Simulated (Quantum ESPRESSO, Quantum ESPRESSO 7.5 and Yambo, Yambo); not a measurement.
# Quasiparticle gap of HfS2 (1T monolayer) in Yambo

Wanted: ground state, empty states, screening and self-energy for HfS2 (1T monolayer).

Program: Quantum ESPRESSO 7.5 and Yambo 5.3.0. Level of theory: PBE and many-body steps on it, plane waves. Results are calculated unless marked as measured.

**1. Set-up**

The cell holds 3 atoms: 1 Hf and 2 S. Its edges and angles: a = 3.650 Å, b = 3.650 Å, c = 16.000 Å, α = 90.0°, β = 90.0°, γ = 120.0°. Vacuum lies along c.

The structure was relaxed with PBE. The runs that relaxed it are not among those shown. Spin-orbit coupling is left out unless a step names it.

**2. Ground state**

This step: Quantum ESPRESSO 7.5; DFT, PBE, plane waves, norm-conserving pseudopotentials.

The ground-state density comes first.

Input file pw.in:

```
&control
  calculation = 'scf'
  prefix = 'x'
  outdir = 'o'
  pseudo_dir = 'pseudo'
/
&system
  ibrav = 0
  nat = 3
  ntyp = 2
  ecutwfc = 50.0
  nbnd = 17
  force_symmorphic = .true.
/
&electrons
  conv_thr = 1e-10
  electron_maxstep = 80
  mixing_beta = 0.5
/
ATOMIC_SPECIES
  Hf 178.49 Hf.upf
  S 32.06 S.upf
CELL_PARAMETERS angstrom
  3.6503442971 -0.0000000003 0.0000000000
  -1.8251721483 3.1612908940 0.0000000000
  0.0000000000 0.0000000000 16.0000000000
ATOMIC_POSITIONS crystal
  Hf 0.0000000000 0.0000000000 0.5000000000
  S 0.3333333333 0.6666666667 0.5903232058
  S 0.6666666667 0.3333333333 0.4096767942
K_POINTS automatic
  9 9 1 0 0 0
```

Started as:

```bash
> OMP_NUM_THREADS=1 mpirun -n 4 pw.x -nk 4 -in pw.in > pw.out
```

The program printed:

```text
Program PWSCF v.7.5 starts

     This program is part of the open-source Quantum ESPRESSO suite
     for quantum simulation of materials; please cite
         "P. Giannozzi et al., J. Phys.:Condens. Matter 21 395502 (2009);
         "P. Giannozzi et al., J. Phys.:Condens. Matter 29 465901 (2017);
         "P. Giannozzi et al., J. Chem. Phys. 152 154105 (2020);
     in publications or presentations arising from this work. More details at
     Message from routine setup:
     using ibrav=0 with symmetry is DISCOURAGED, use correct ibrav instead

     G-vector sticks info

     bravais-lattice index     =            0
     lattice parameter (alat)  =       6.8982  a.u.
     unit-cell volume          =    1245.9909 (a.u.)^3
     number of atoms/cell      =            3
     number of atomic types    =            2
     number of electrons       =        24.00
     number of Kohn-Sham states=           17
     kinetic-energy cutoff     =      50.0000  Ry
     charge density cutoff     =     200.0000  Ry
     scf convergence threshold =      1.0E-10
     mixing beta               =       0.5000
     number of iterations used =            8  plain     mixing
     Exchange-correlation= PBE
                           (   1   4   3   4   0   0   0)

     celldm(1)=   6.898151  celldm(2)=   0.000000  celldm(3)=   0.000000
     celldm(4)=   0.000000  celldm(5)=   0.000000  celldm(6)=   0.000000

     crystal axes: (cart. coord. in units of alat)
               a(1) = (   1.000000  -0.000000   0.000000 )
               a(2) = (  -0.500000   0.866025   0.000000 )
               a(3) = (   0.000000   0.000000   4.383148 )

     reciprocal axes: (cart. coord. in units 2 pi/alat)
               b(1) = (  1.000000  0.577350 -0.000000 )
               b(2) = (  0.000000  1.154701 -0.000000 )
               b(3) = ( -0.000000 -0.000000  0.228147 )
     Pseudo is Norm-conserving + core correction, Zval = 12.0
     Generated using ONCVPSP code by D. R. Hamann
     Using radial grid of 1656 points,  8 beta functions with:
     Pseudo is Norm-conserving + core correction, Zval =  6.0
     Generated using ONCVPSP code by D. R. Hamann
     Using radial grid of 1146 points,  6 beta functions with:
     Hf               12.00   178.49000     Hf( 1.00)
     S                 6.00    32.06000     S ( 1.00)

     12 Sym. Ops., with inversion, found

   Cartesian axes

     site n.     atom                  positions (alat units)
         1        Hf     tau(   1) = (   0.0000000   0.0000000   2.1915741  )
         2        S      tau(   2) = (  -0.0000000   0.5773503   2.5874741  )
         3        S      tau(   3) = (   0.5000000   0.2886751   1.7956741  )

     number of k points=    12
                       cart. coord. in units 2pi/alat
        k(    1) = (   0.0000000   0.0000000   0.0000000), wk =   0.0246914
        k(    2) = (   0.0000000   0.1283001   0.0000000), wk =   0.1481481
        k(    3) = (   0.0000000   0.2566001   0.0000000), wk =   0.1481481
        k(    4) = (   0.0000000   0.3849002   0.0000000), wk =   0.1481481
        k(    5) = (   0.0000000   0.5132002   0.0000000), wk =   0.1481481
        k(    6) = (   0.1111111   0.1924501   0.0000000), wk =   0.1481481
        k(    7) = (   0.1111111   0.3207501   0.0000000), wk =   0.2962963
        k(    8) = (   0.1111111   0.4490502   0.0000000), wk =   0.2962963
        k(    9) = (   0.1111111   0.5773503   0.0000000), wk =   0.1481481
        k(   10) = (   0.2222222   0.3849002   0.0000000), wk =   0.1481481
        k(   11) = (   0.2222222   0.5132002   0.0000000), wk =   0.2962963
        k(   12) = (   0.3333333   0.5773503   0.0000000), wk =   0.0493827

     Dense  grid:    59441 G-vectors     FFT dimensions: (  32,  32, 144)

     Initial potential from superposition of free atoms

     starting charge      23.9981, renormalised to      24.0000
     Starting wfcs are   18 randomized atomic wfcs

     per-process dynamical memory:    47.9 Mb

     Self-consistent Calculation

     iteration #  1     ecut=    50.00 Ry     beta= 0.50

     Threshold (ethr) on eigenvalues was too large:
     Diagonalizing with lowered threshold

     total energy              =    -157.25771997 Ry
     estimated scf accuracy    <       0.22841947 Ry

     iteration #  2     ecut=    50.00 Ry     beta= 0.50

     total energy              =    -157.29605844 Ry
     estimated scf accuracy    <       0.09991652 Ry

     iteration #  3     ecut=    50.00 Ry     beta= 0.50

     total energy              =    -157.32026524 Ry
     estimated scf accuracy    <       0.01079053 Ry

     iteration #  4     ecut=    50.00 Ry     beta= 0.50

     total energy              =    -157.32143958 Ry
     estimated scf accuracy    <       0.00099265 Ry

     iteration #  5     ecut=    50.00 Ry     beta= 0.50

     total energy              =    -157.32157115 Ry
     estimated scf accuracy    <       0.00018937 Ry

     iteration #  6     ecut=    50.00 Ry     beta= 0.50

     total energy              =    -157.32162211 Ry
     estimated scf accuracy    <       0.00001307 Ry

     iteration #  7     ecut=    50.00 Ry     beta= 0.50

     total energy              =    -157.32162324 Ry
     estimated scf accuracy    <       0.00000154 Ry

     iteration #  8     ecut=    50.00 Ry     beta= 0.50

     total energy              =    -157.32162386 Ry
     estimated scf accuracy    <       0.00000037 Ry

     iteration #  9     ecut=    50.00 Ry     beta= 0.50

     total energy              =    -157.32162391 Ry
     estimated scf accuracy    <       0.00000001 Ry

     iteration # 10     ecut=    50.00 Ry     beta= 0.50

     total energy              =    -157.32162392 Ry
     estimated scf accuracy    <          5.1E-10 Ry

     iteration # 11     ecut=    50.00 Ry     beta= 0.50

     End of self-consistent calculation

          k = 0.0000 0.0000 0.0000 (  7443 PWs)   bands (ev):

   -63.4950 -32.1226 -32.0193 -32.0193 -14.2536 -12.8699  -5.4745  -4.0818
    -4.0818  -2.3247  -1.4964  -1.4964   0.6049   0.6049   1.3509   3.8241
     4.2306

          k = 0.0000 0.1283 0.0000 (  7459 PWs)   bands (ev):

   -63.4944 -32.1186 -32.0407 -32.0241 -14.1160 -12.8807  -5.3240  -4.3496
    -4.0105  -2.3033  -2.0692  -1.8089   0.6044   1.0069   1.6182   3.6097
     4.1617

          k = 0.0000 0.2566 0.0000 (  7429 PWs)   bands (ev):

   -63.4926 -32.1086 -32.0940 -32.0363 -13.7510 -12.9036  -5.0185  -4.6763
    -3.8654  -3.5872  -2.2836  -1.9319   0.3143   1.7017   2.1049   3.4406
     4.1733

          k = 0.0000 0.3849 0.0000 (  7430 PWs)   bands (ev):

     [... further k-points ...]

     highest occupied, lowest unoccupied level (ev):    -1.4964   -0.1440

!    total energy              =    -157.32162392 Ry
     estimated scf accuracy    <          6.1E-11 Ry

     The total energy is the sum of the following terms:
     one-electron contribution =    -523.89839856 Ry
     hartree contribution      =     261.79704578 Ry
     xc contribution           =     -41.21400669 Ry
     ewald contribution        =     145.99373556 Ry

     convergence has been achieved in  11 iterations

     XML data file, charge density, pseudopotentials, collected wavefunctions

=------------------------------------------------------------------------------=
   JOB DONE.
=------------------------------------------------------------------------------=
```

It took 8.7 s on 4 MPI ranks of Arm Neoverse V1, shared host; peak memory 0.36 GiB; 34 s of CPU time.

This step gave:

```yaml
total_energy: -2140.4697 eV
gap: 1.352 eV
k_of_the_valence_top: 0, 0, 0
k_of_the_conduction_bottom: 0, 0.4444, 0
least_direct_gap: 2.101 eV
```

The gap is indirect, with the least direct gap 0.75 eV higher.

**3. Bands along the symmetry lines**

Levels along a band path, at the cheap level, show where the edges lie and whether the meshes to come will hold them.

Input file pw.in:

```
&control
  calculation = 'bands'
  prefix = 'x'
  outdir = 'o'
  pseudo_dir = 'pseudo'
/
&system
  ibrav = 0
  nat = 3
  ntyp = 2
  ecutwfc = 50.0
  nbnd = 18
  force_symmorphic = .true.
/
&electrons
  conv_thr = 1e-9
  electron_maxstep = 80
  diago_full_acc = .true.
  diago_thr_init = 5e-6
/
ATOMIC_SPECIES
  Hf 178.49 Hf.upf
  S 32.06 S.upf
CELL_PARAMETERS angstrom
  3.6503442971 -0.0000000003 0.0000000000
  -1.8251721483 3.1612908940 0.0000000000
  0.0000000000 0.0000000000 16.0000000000
ATOMIC_POSITIONS crystal
  Hf 0.0000000000 0.0000000000 0.5000000000
  S 0.3333333333 0.6666666667 0.5903232058
  S 0.6666666667 0.3333333333 0.4096767942
K_POINTS crystal
  25
  0.00000000 0.00000000 0.00000000 1
  0.06250000 0.00000000 0.00000000 1
  0.12500000 0.00000000 0.00000000 1
  0.18750000 0.00000000 0.00000000 1
  0.25000000 0.00000000 0.00000000 1
  0.31250000 0.00000000 0.00000000 1
  0.37500000 0.00000000 0.00000000 1
  0.43750000 0.00000000 0.00000000 1
  0.50000000 0.00000000 0.00000000 1
  0.47916667 0.04166667 0.00000000 1
  0.45833333 0.08333333 0.00000000 1
  0.43750000 0.12500000 0.00000000 1
  0.41666666 0.16666666 0.00000000 1
  0.39583333 0.20833333 0.00000000 1
  0.37500000 0.25000000 0.00000000 1
  0.35416666 0.29166666 0.00000000 1
  0.33333333 0.33333333 0.00000000 1
  0.29166666 0.29166666 0.00000000 1
  0.25000000 0.25000000 0.00000000 1
  0.20833333 0.20833333 0.00000000 1
  0.16666666 0.16666666 0.00000000 1
  0.12500000 0.12500000 0.00000000 1
  0.08333333 0.08333333 0.00000000 1
  0.04166667 0.04166667 0.00000000 1
  0.00000000 0.00000000 0.00000000 1
```

The program printed:

```text
[banner, memory and clock lines left out]
Program PWSCF v.7.5 starts

     Atomic positions and unit cell read from directory:
     o/x.save/

     Message from routine setup:
     using ibrav=0 with symmetry is DISCOURAGED, use correct ibrav instead

     G-vector sticks info

     bravais-lattice index     =            0
     lattice parameter (alat)  =       6.8982  a.u.
     unit-cell volume          =    1245.9909 (a.u.)^3
     number of atoms/cell      =            3
     number of atomic types    =            2
     number of electrons       =        24.00
     number of Kohn-Sham states=           18
     kinetic-energy cutoff     =      50.0000  Ry
     charge density cutoff     =     200.0000  Ry
     Exchange-correlation= PBE
                           (   1   4   3   4   0   0   0)

     celldm(1)=   6.898151  celldm(2)=   0.000000  celldm(3)=   0.000000
     celldm(4)=   0.000000  celldm(5)=   0.000000  celldm(6)=   0.000000

     crystal axes: (cart. coord. in units of alat)
               a(1) = (   1.000000  -0.000000   0.000000 )
               a(2) = (  -0.500000   0.866025   0.000000 )
               a(3) = (   0.000000   0.000000   4.383148 )

     reciprocal axes: (cart. coord. in units 2 pi/alat)
               b(1) = (  1.000000  0.577350 -0.000000 )
               b(2) = (  0.000000  1.154701 -0.000000 )
               b(3) = ( -0.000000 -0.000000  0.228147 )
     Pseudo is Norm-conserving + core correction, Zval = 12.0
     Generated using ONCVPSP code by D. R. Hamann
     Using radial grid of 1656 points,  8 beta functions with:
     Pseudo is Norm-conserving + core correction, Zval =  6.0
     Generated using ONCVPSP code by D. R. Hamann
     Using radial grid of 1146 points,  6 beta functions with:
     Hf               12.00   178.49000     Hf( 1.00)
     S                 6.00    32.06000     S ( 1.00)

     12 Sym. Ops., with inversion, found

   Cartesian axes

     site n.     atom                  positions (alat units)
         1        Hf     tau(   1) = (   0.0000000   0.0000000   2.1915741  )
         2        S      tau(   2) = (  -0.0000000   0.5773503   2.5874741  )
         3        S      tau(   3) = (   0.5000000   0.2886751   1.7956741  )

     number of k points=    25
                       cart. coord. in units 2pi/alat
        k(    1) = (   0.0000000   0.0000000   0.0000000), wk =   0.0800000
        k(    2) = (   0.0625000   0.0360844   0.0000000), wk =   0.0800000
        k(    3) = (   0.1250000   0.0721688   0.0000000), wk =   0.0800000
[...]
[... 13 further rows ...]
        k(   24) = (   0.0416667   0.0721688   0.0000000), wk =   0.0800000
        k(   25) = (   0.0000000   0.0000000   0.0000000), wk =   0.0800000

     Dense  grid:    59441 G-vectors     FFT dimensions: (  32,  32, 144)

     The potential is recalculated from file :
     o/x.save/charge-density

     Starting wfcs are   18 randomized atomic wfcs

     Band Structure Calculation

     End of band structure calculation

          k = 0.0000 0.0000 0.0000 (  7443 PWs)   bands (ev):

   -63.4951 -32.1226 -32.0193 -32.0193 -14.2536 -12.8699  -5.4745  -4.0818
    -4.0818  -2.3247  -1.4963  -1.4963   0.6049   0.6049   1.3509   3.8241
     4.2306   4.2306

          k = 0.0625 0.0361 0.0000 (  7455 PWs)   bands (ev):

   -63.4949 -32.1213 -32.0263 -32.0209 -14.2092 -12.8734  -5.4255  -4.1828
[...]
3.9776   4.2028

          k = 0.1250 0.0722 0.0000 (  7459 PWs)   bands (ev):

[...]
4.1516   4.3193

[...]
k = 0.0417 0.0722 0.0000 (  7459 PWs)   bands (ev):

[...]
3.9812   4.2029

          k = 0.0000 0.0000 0.0000 (  7443 PWs)   bands (ev):

   -63.4951 -32.1226 -32.0193 -32.0193 -14.2536 -12.8699  -5.4745  -4.0818
    -4.0818  -2.3247  -1.4963  -1.4963   0.6049   0.6049   1.3509   3.8241
     4.2306   4.2306

     XML data file, pseudopotentials, collected wavefunctions
```

Wall time 6.9 s (4 MPI ranks); peak memory 0.3 GiB; 27 s of CPU time.

Numbers from this step:

| Item | Value |
| --- | --- |
| gap | 1.333 eV |
| k of the valence top | 0, 0, 0 |
| k of the conduction bottom | 0.5, 0, 0 |
| least direct gap | 2.101 eV |

The gap is 1.333 eV, −0.019 eV from the run before at this level.

The electronic bands at the labelled points (eV, zero at the top of the highest filled band):

```tsv
point	band 9	band 10	band 11	band 12	band 13	band 14	band 15	band 16
Γ	-2.59	-0.83	0.00	0.00	2.10	2.10	2.85	5.32
halfway	-2.34	-2.33	-0.88	-0.49	1.72	3.35	3.71	5.05
M	-2.36	-2.21	-1.24	-1.04	1.33	4.12	4.16	6.24
halfway	-2.34	-2.17	-1.84	-1.32	2.15	3.86	3.95	5.64
K	-3.35	-1.80	-1.80	-1.73	2.81	3.65	3.65	5.93
halfway	-2.65	-2.08	-1.52	-0.53	2.45	2.70	4.13	5.04
Γ	-2.59	-0.83	0.00	0.00	2.10	2.10	2.85	5.32
```

**4. Empty states on the mesh, 6×6×1 mesh, 98 bands**

The sums over transitions need many empty states on a uniform mesh; this step solves for them.

Input file pw.in:

```
&control
  calculation = 'nscf'
  prefix = 'x'
  outdir = 'o'
  pseudo_dir = 'pseudo'
/
&system
  ibrav = 0
  nat = 3
  ntyp = 2
  ecutwfc = 50.0
  nbnd = 98
  force_symmorphic = .true.
/
&electrons
  conv_thr = 1e-9
  electron_maxstep = 80
  diago_full_acc = .true.
  diago_thr_init = 5e-6
/
ATOMIC_SPECIES
  Hf 178.49 Hf.upf
  S 32.06 S.upf
CELL_PARAMETERS angstrom
  3.6503442971 -0.0000000003 0.0000000000
  -1.8251721483 3.1612908940 0.0000000000
  0.0000000000 0.0000000000 16.0000000000
ATOMIC_POSITIONS crystal
  Hf 0.0000000000 0.0000000000 0.5000000000
  S 0.3333333333 0.6666666667 0.5903232058
  S 0.6666666667 0.3333333333 0.4096767942
K_POINTS automatic
  6 6 1 0 0 0
```

The program printed:

```text
[banner, memory and clock lines left out]
Program PWSCF v.7.5 starts

     Atomic positions and unit cell read from directory:
     o/x.save/

     Message from routine setup:
     using ibrav=0 with symmetry is DISCOURAGED, use correct ibrav instead

     G-vector sticks info

     bravais-lattice index     =            0
     lattice parameter (alat)  =       6.8982  a.u.
     unit-cell volume          =    1245.9909 (a.u.)^3
     number of atoms/cell      =            3
     number of atomic types    =            2
     number of electrons       =        24.00
     number of Kohn-Sham states=           98
     kinetic-energy cutoff     =      50.0000  Ry
     charge density cutoff     =     200.0000  Ry
     Exchange-correlation= PBE
                           (   1   4   3   4   0   0   0)

     celldm(1)=   6.898151  celldm(2)=   0.000000  celldm(3)=   0.000000
     celldm(4)=   0.000000  celldm(5)=   0.000000  celldm(6)=   0.000000

     crystal axes: (cart. coord. in units of alat)
               a(1) = (   1.000000  -0.000000   0.000000 )
               a(2) = (  -0.500000   0.866025   0.000000 )
               a(3) = (   0.000000   0.000000   4.383148 )

     reciprocal axes: (cart. coord. in units 2 pi/alat)
               b(1) = (  1.000000  0.577350 -0.000000 )
               b(2) = (  0.000000  1.154701 -0.000000 )
               b(3) = ( -0.000000 -0.000000  0.228147 )
     Pseudo is Norm-conserving + core correction, Zval = 12.0
     Generated using ONCVPSP code by D. R. Hamann
     Using radial grid of 1656 points,  8 beta functions with:
     Pseudo is Norm-conserving + core correction, Zval =  6.0
     Generated using ONCVPSP code by D. R. Hamann
     Using radial grid of 1146 points,  6 beta functions with:
     Hf               12.00   178.49000     Hf( 1.00)
     S                 6.00    32.06000     S ( 1.00)

     12 Sym. Ops., with inversion, found

   Cartesian axes

     site n.     atom                  positions (alat units)
         1        Hf     tau(   1) = (   0.0000000   0.0000000   2.1915741  )
         2        S      tau(   2) = (  -0.0000000   0.5773503   2.5874741  )
         3        S      tau(   3) = (   0.5000000   0.2886751   1.7956741  )

     number of k points=     7
                       cart. coord. in units 2pi/alat
        k(    1) = (   0.0000000   0.0000000   0.0000000), wk =   0.0555556
        k(    2) = (   0.0000000   0.1924501   0.0000000), wk =   0.3333333
        k(    3) = (   0.0000000   0.3849002   0.0000000), wk =   0.3333333
        k(    4) = (  -0.0000000  -0.5773503   0.0000000), wk =   0.1666667
        k(    5) = (   0.1666667   0.2886751   0.0000000), wk =   0.3333333
        k(    6) = (   0.1666667   0.4811252   0.0000000), wk =   0.6666667
        k(    7) = (   0.3333333   0.5773503   0.0000000), wk =   0.1111111

     Dense  grid:    59441 G-vectors     FFT dimensions: (  32,  32, 144)

     The potential is recalculated from file :
     o/x.save/charge-density

     Starting wfcs are   18 randomized atomic wfcs +   80 random wfcs

     Band Structure Calculation

     End of band structure calculation

          k = 0.0000 0.0000 0.0000 (  7443 PWs)   bands (ev):

   -63.4951 -32.1226 -32.0193 -32.0193 -14.2536 -12.8699  -5.4745  -4.0818
    -4.0818  -2.3247  -1.4963  -1.4963   0.6049   0.6049   1.3509   3.8241
     4.2306   4.2306   4.5643   4.8095   5.1686   6.8244   7.5809   8.2380
[...]
31.9508  32.0385

          k = 0.0000 0.1925 0.0000 (  7435 PWs)   bands (ev):

[...]
32.4917  33.3769

          k = 0.0000 0.3849 0.0000 (  7430 PWs)   bands (ev):

[...]
29.2292  29.5946  30.1543  30.4600  30.4964  30.5875  30.9545  31.1826
    31.5682  31.8247  31.8629  31.9506  32.4309  32.5925  32.8814  33.1649
    33.4123  33.5525

          k =-0.0000-0.5774 0.0000 (  7426 PWs)   bands (ev):

     [... further k-points ...]

     highest occupied, lowest unoccupied level (ev):    -1.4963   -0.1634

     XML data file, pseudopotentials, collected wavefunctions
```

Run time: 15 s. Hardware: 4 MPI ranks; peak memory 0.5 GiB.

Numbers from this step:

- gap: 1.333 eV
- k of the valence top: 0, 0, 0
- k of the conduction bottom: 0, -0.5, 0
- least direct gap: 2.101 eV
- k points computed: 7
- lowest point of the top converged band, above the valence top: 33.53 eV

On this mesh the gap is 1.333 eV.

[end of part 1 of 2]

[Paths, hosts, dates, memory and timing lines, banners, echoed tables and standing remarks are left out of the program output.]

[Logs are printed without paths, hosts, clocks, repeated set-up lines and the standing remarks that a program may print on its own settings, such as how far it seeks lower states.]

[Runs of the session that timed out or met a known fault of the program may be left out.]

[Hosts, paths, dates, database ids (printed as entryN), source tags and the programs' standing remarks are cut or masked in the printed files.]
